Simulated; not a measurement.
**KNiF3 (cubic perovskite) (Pm-3m): how robust is the cRPA U?**

Aim: hold the target of a cRPA run on KNiF3 (cubic perovskite) (Pm-3m) and move one thing at a time.

Program: an electronic-structure code. Level of theory: constrained RPA on LDA, plane waves, PAW. Results are calculated unless marked as measured.

Report form: the programs' logs are mostly left out.

In doubt: RPA on norm-conserving files with a d shell is listed as unsure (step 9), so the values of those runs are not to be relied on.

### Step 1. The starting structure

Symmetry: Pm-3m, No. 221, cubic system. Conventional cell: a = 3.875 Å, b = 3.875 Å, c = 3.875 Å, α = 90.00°, β = 90.00°, γ = 90.00°. K has 12 F at 2.74 Å nearest. Ni has 6 F at 1.94 Å nearest. F has 2 Ni at 1.94 Å and 4 K at 2.74 Å nearest. Farther neighbours and most contacts between anions are not listed.

The structure was relaxed with LDA. The structure type comes from a generator and need not be one that this composition takes. The structure was generated from a model, not taken from a measurement. The runs that relaxed it are not among those shown. The program's search for lower electronic states was switched off, so nothing shows that the state found is the lowest. The default PAW set here is soft_2. Its files were made with PBE.

### Step 2. Base: Ni d, bands v4 to c1, 6×6×6 mesh, medium accuracy

Constrained RPA screens the interaction with every transition except those inside the target bands, which a later many-body model would treat itself.

input.yaml

```yaml
crystal:
  lattice:
    - [0.0, -3.87496653, 0.0]
    - [0.0, 0.0, 3.87496653]
    - [-3.87496653, 0.0, 0.0]
  atoms:
    - { symbol: K, position: [0.0, 0.0, 0.0] }
    - { symbol: Ni, position: [0.5, 0.5, 0.5] }
    - { symbol: F, position: [0.5, 0.5, 0.0] }
    - { symbol: F, position: [0.5, 0.0, 0.5] }
    - { symbol: F, position: [0.0, 0.5, 0.5] }
kpoints:
  mp_grid: { grid: [6, 6, 6] }
hamiltonian:
  xc: lda
scf:
  occupations: { method: gaussian, width: 0.08 }
  n_extra_bands: 19
  max_iter: 150
  lower_state_search: "off"
output:
  crpa:
    kmesh: [6, 6, 6]
    target_bands: [v4, c1]
    projections: [{ species: Ni, l: d, shell: 3 }]
  local_orbitals:
    kmesh: [6, 6, 6]
    orbitals: [{ species: Ni, l: d, shell: 3 }]
    window: { bands: [v4, c1] }
    seedname: lo
```

Launch:

```bash
$ dft run input.yaml --threads 8 --pin off --max-ram 14745MiB --backend cpu --events-out ev --progress --plain --runs-dir out
```

Wall time 3.6 min (8 threads of Arm Neoverse V2, shared host); peak memory 0.83 GiB; 27 min of CPU time.

This step gave:

* U: 8.277 eV
* U prime (inter-orbital): 6.977 eV
* J: 0.6484 eV
* bare V: 23.25 eV
* bare J: 0.7804 eV
* stated bound on U: 0.02780 eV
* U over bare V: 0.3560
* electrons in the window: 8.000
* head of the constrained inverse dielectric matrix: 0.4208
* least eigenvalue of the projection's overlap: 0.6774
* target functions: 5
* bands in the sums: 50
* r.m.s. miss of the model bands: 5.79e-4 eV
* width of the target bands: 2.793 eV
* weight of the projected orbitals in the window: 0.8658

On the Ni d shell, screening brings the on-site interaction from 23.2 eV down to U = 8.28 eV.

### Step 3. Changed: 4×4×4 mesh

Edit input.yaml of step 2 so:

```diff
@@ -22,9 +22,4 @@
   crpa:
-    kmesh: [6, 6, 6]
+    kmesh: [4, 4, 4]
     target_bands: [v4, c1]
     projections: [{ species: Ni, l: d, shell: 3 }]
-  local_orbitals:
-    kmesh: [6, 6, 6]
-    orbitals: [{ species: Ni, l: d, shell: 3 }]
-    window: { bands: [v4, c1] }
-    seedname: lo
```

Wall time 35 s (8 threads); peak memory 0.62 GiB.

This step gave:

| Property | Result |
| --- | --- |
| U | 8.230 eV |
| U prime (inter-orbital) | 6.931 eV |
| J | 0.6487 eV |
| bare V | 23.27 eV |
| bare J | 0.7809 eV |
| stated bound on U | 0.02764 eV |
| U over bare V | 0.3537 |
| electrons in the window | 8.000 |
| head of the constrained inverse dielectric matrix | 0.4220 |
| least eigenvalue of the projection's overlap | 0.6774 |
| target functions | 5 |
| bands in the sums | 50 |
| width of the target bands | 2.793 eV |
| weight of the projected orbitals in the window | 0.8658 |

On the Ni d shell, screening brings the on-site interaction from 23.3 eV down to U = 8.23 eV.

### Step 4. Changed: 2×2×2 mesh

Edit input.yaml of step 3 so:

```diff
@@ -22,3 +22,3 @@
   crpa:
-    kmesh: [4, 4, 4]
+    kmesh: [2, 2, 2]
     target_bands: [v4, c1]
```

Elapsed: 4.8 s, on 8 threads; peak memory 0.53 GiB.

This step gave:

| Item | Value |
| --- | --- |
| U | 8.760 eV |
| U prime (inter-orbital) | 7.433 eV |
| J | 0.6616 eV |
| bare V | 23.70 eV |
| bare J | 0.7952 eV |
| stated bound on U | 0.02139 eV |
| U over bare V | 0.3696 |
| electrons in the window | 8.000 |
| head of the constrained inverse dielectric matrix | 0.4013 |
| least eigenvalue of the projection's overlap | 0.6774 |
| target functions | 5 |
| bands in the sums | 50 |
| width of the target bands | 2.793 eV |
| weight of the projected orbitals in the window | 0.8658 |

On the Ni d shell, screening brings the on-site interaction from 23.7 eV down to U = 8.76 eV.

### Step 5. Changed: sums over states

Edit input.yaml of step 4 so:

```diff
@@ -22,4 +22,7 @@
   crpa:
-    kmesh: [2, 2, 2]
+    kmesh: [6, 6, 6]
     target_bands: [v4, c1]
     projections: [{ species: Ni, l: d, shell: 3 }]
+    accuracy: sum_over_states
+    n_empty_bands: 48
+    ecut_chi: 136
```

It took 15 s on 8 threads; peak memory 0.79 GiB.

This variant gives U = 8.50 eV against 8.28 eV. It is a finite sum over empty states with no bound on its error and stays out of the table below.

### Step 6. Changed: accuracy high

Edit input.yaml of step 5 so:

```diff
@@ -25,4 +25,2 @@
     projections: [{ species: Ni, l: d, shell: 3 }]
-    accuracy: sum_over_states
-    n_empty_bands: 48
-    ecut_chi: 136
+    accuracy: high
```

It took 6.3 min on 8 threads; peak memory 0.89 GiB.

Numbers from this step:

* U: 8.279 eV
* U prime (inter-orbital): 6.979 eV
* J: 0.6486 eV
* bare V: 23.25 eV
* bare J: 0.7804 eV
* stated bound on U: 0.001337 eV
* U over bare V: 0.3561
* electrons in the window: 8.000
* head of the constrained inverse dielectric matrix: 0.4208
* least eigenvalue of the projection's overlap: 0.6774
* target functions: 5
* bands in the sums: 50
* width of the target bands: 2.793 eV
* weight of the projected orbitals in the window: 0.8658

On the Ni d shell, screening brings the on-site interaction from 23.2 eV down to U = 8.28 eV.

### Step 7. Changed: spin-orbit coupling, which the program doesn't serve

This step: constrained RPA on LDA with spin-orbit coupling, plane waves, PAW.

Edit input.yaml of step 6 so:

```diff
@@ -20,2 +20,5 @@
   lower_state_search: "off"
+magnetization:
+  noncollinear: true
+  spin_orbit: true
 output:
@@ -25,2 +28 @@
     projections: [{ species: Ni, l: d, shell: 3 }]
-    accuracy: high
```

It took 0.02 s on 8 threads; peak memory 0.032 GiB.

The program refused the input before any cycle.

The program's message: “Error: output.crpa with magnetization.noncollinear: true — the cRPA pipeline runs scalar-band solve channels only (unpolarised or collinear) — spinor oscillator elements are not implemented; use a col …”

The fault put into this input: spin-orbit coupling, which the program doesn't serve.

### Step 8. Changed: volume +3 %

This step: constrained RPA on LDA, plane waves, PAW.

The cell differs from the one that the last finished run ended in (a 3.875 → 3.913 Å, b 3.875 → 3.913 Å, c 3.875 → 3.913 Å).

input.yaml, the sections that differ from step 7:

```yaml
crystal:
  lattice:
    - [0.0, -3.9133350305, 0.0]
    - [0.0, 0.0, 3.9133350305]
    - [-3.9133350305, 0.0, 0.0]
  atoms:
    - { symbol: K, position: [0.0, 0.0, 0.0] }
    - { symbol: Ni, position: [0.5, 0.5, 0.5] }
    - { symbol: F, position: [0.5, 0.5, 0.0] }
    - { symbol: F, position: [0.5, 0.0, 0.5] }
    - { symbol: F, position: [0.0, 0.5, 0.5] }
output:
  crpa:
    kmesh: [6, 6, 6]
    target_bands: [v4, c1]
    projections: [{ species: Ni, l: d, shell: 3 }]
  local_orbitals:
    kmesh: [6, 6, 6]
    orbitals: [{ species: Ni, l: d, shell: 3 }]
    window: { bands: [v4, c1] }
    seedname: lo
# kpoints, hamiltonian, scf: as in step 7
# magnetization: removed
```

It took 3.2 min on 8 threads; peak memory 0.87 GiB; 24 min of CPU time.

Numbers from this step:

```
U                                                 : 8.248 eV
U prime (inter-orbital)                           : 6.948 eV
J                                                 : 0.6487 eV
bare V                                            : 23.25 eV
bare J                                            : 0.7809 eV
stated bound on U                                 : 0.02534 eV
U over bare V                                     : 0.3547
electrons in the window                           : 8.000
head of the constrained inverse dielectric matrix : 0.4229
least eigenvalue of the projection's overlap      : 0.6801
target functions                                  : 5
bands in the sums                                 : 50
r.m.s. miss of the model bands                    : 5.77e-4 eV
width of the target bands                         : 2.648 eV
weight of the projected orbitals in the window    : 0.8679
```

On the Ni d shell, screening brings the on-site interaction from 23.3 eV down to U = 8.25 eV.

### Step 9. Changed: potentials

This step: constrained RPA on LDA, plane waves, norm-conserving pseudopotentials.

input.yaml, the sections that differ from step 8:

```yaml
crystal:
  lattice:
    - [0.0, -3.87496653, 0.0]
    - [0.0, 0.0, 3.87496653]
    - [-3.87496653, 0.0, 0.0]
  atoms:
    - { symbol: K, position: [0.0, 0.0, 0.0] }
    - { symbol: Ni, position: [0.5, 0.5, 0.5] }
    - { symbol: F, position: [0.5, 0.5, 0.0] }
    - { symbol: F, position: [0.5, 0.0, 0.5] }
    - { symbol: F, position: [0.0, 0.5, 0.5] }
hamiltonian:
  xc: lda
  pseudopotentials: { kind: nc }
output:
  crpa:
    kmesh: [6, 6, 6]
    target_bands: [v4, c1]
    projections: [{ species: Ni, l: d, shell: 3 }]
# kpoints, scf: as in step 8
```

The job ended after 17 min (8 threads; peak memory 2.6 GiB; 2.1 h of CPU time).

Numbers from this step:

| Item | Value |
| --- | --- |
| U | 8.282 eV |
| U prime (inter-orbital) | 6.982 eV |
| J | 0.6475 eV |
| bare V | 23.28 eV |
| bare J | 0.7800 eV |
| stated bound on U | 0.01903 eV |
| U over bare V | 0.3557 |
| electrons in the window | 8.000 |
| head of the constrained inverse dielectric matrix | 0.4218 |
| least eigenvalue of the projection's overlap | 0.7021 |
| target functions | 5 |
| bands in the sums | 50 |
| width of the target bands | 2.698 eV |
| weight of the projected orbitals in the window | 0.8748 |

On the Ni d shell, screening brings the on-site interaction from 23.3 eV down to U = 8.28 eV.

### Step 10. Side by side

Times are wall times on 8 threads of Arm Neoverse V2, shared host, good to a factor of about two.

```
          run  bare V (eV)  U (eV)  J (eV)  bound on U (eV)  width (eV)     time
target window        23.25   8.277   0.648           0.0278        2.79  3.6 min
   4×4×4 mesh        23.27   8.230   0.649           0.0276        2.79     35 s
   2×2×2 mesh        23.70   8.760   0.662           0.0214        2.79    4.8 s
accuracy high        23.25   8.279   0.649           0.0013        2.79  6.3 min
  volume +3 %        23.25   8.248   0.649           0.0253        2.65  3.2 min
   potentials        23.28   8.282   0.647           0.0190        2.70   17 min
```

### Step 11. Outcome

| Item | Value |
| --- | --- |
| target window | U 8.28 eV, J 0.65 eV |
| 4×4×4 mesh | U 8.23 eV, J 0.65 eV |
| 2×2×2 mesh | U 8.76 eV, J 0.66 eV |
| accuracy high | U 8.28 eV, J 0.65 eV |
| volume +3 % | U 8.25 eV, J 0.65 eV |
| potentials | U 8.28 eV, J 0.65 eV |

**Reading.** 4×4×4 mesh moves U by −0.05 eV (within the solver's bounds, for the mean over orbitals) at 0.16 times the time. 2×2×2 mesh moves U by +0.48 eV at 0.023 times the time. Accuracy high moves U by +0.002 eV (within the solver's bounds, for the mean over orbitals). Volume +3 % moves U by −0.03 eV (within the solver's bounds, for the mean over orbitals). Potentials moves U by +0.01 eV (within the solver's bounds, for the mean over orbitals) at 4.7 times the time. The printed bound covers the solver alone, not the mesh, and no denser mesh than the base was run. The parent state is non-magnetic and the interaction static (zero frequency); U depends on the window and the orbitals, so it belongs to this model alone.

[Paths, hosts, dates, memory and timing lines, banners, echoed tables and standing remarks are left out of the program output.]

[Logs are printed without paths, hosts, clocks, repeated set-up lines and the standing remarks that a program may print on its own settings, such as how far it seeks lower states.]

[Runs of the session that timed out or met a known fault of the program may be left out.]

[Hosts, paths, dates, database ids (printed as entryN), source tags and the programs' standing remarks are cut or masked in the printed files.]
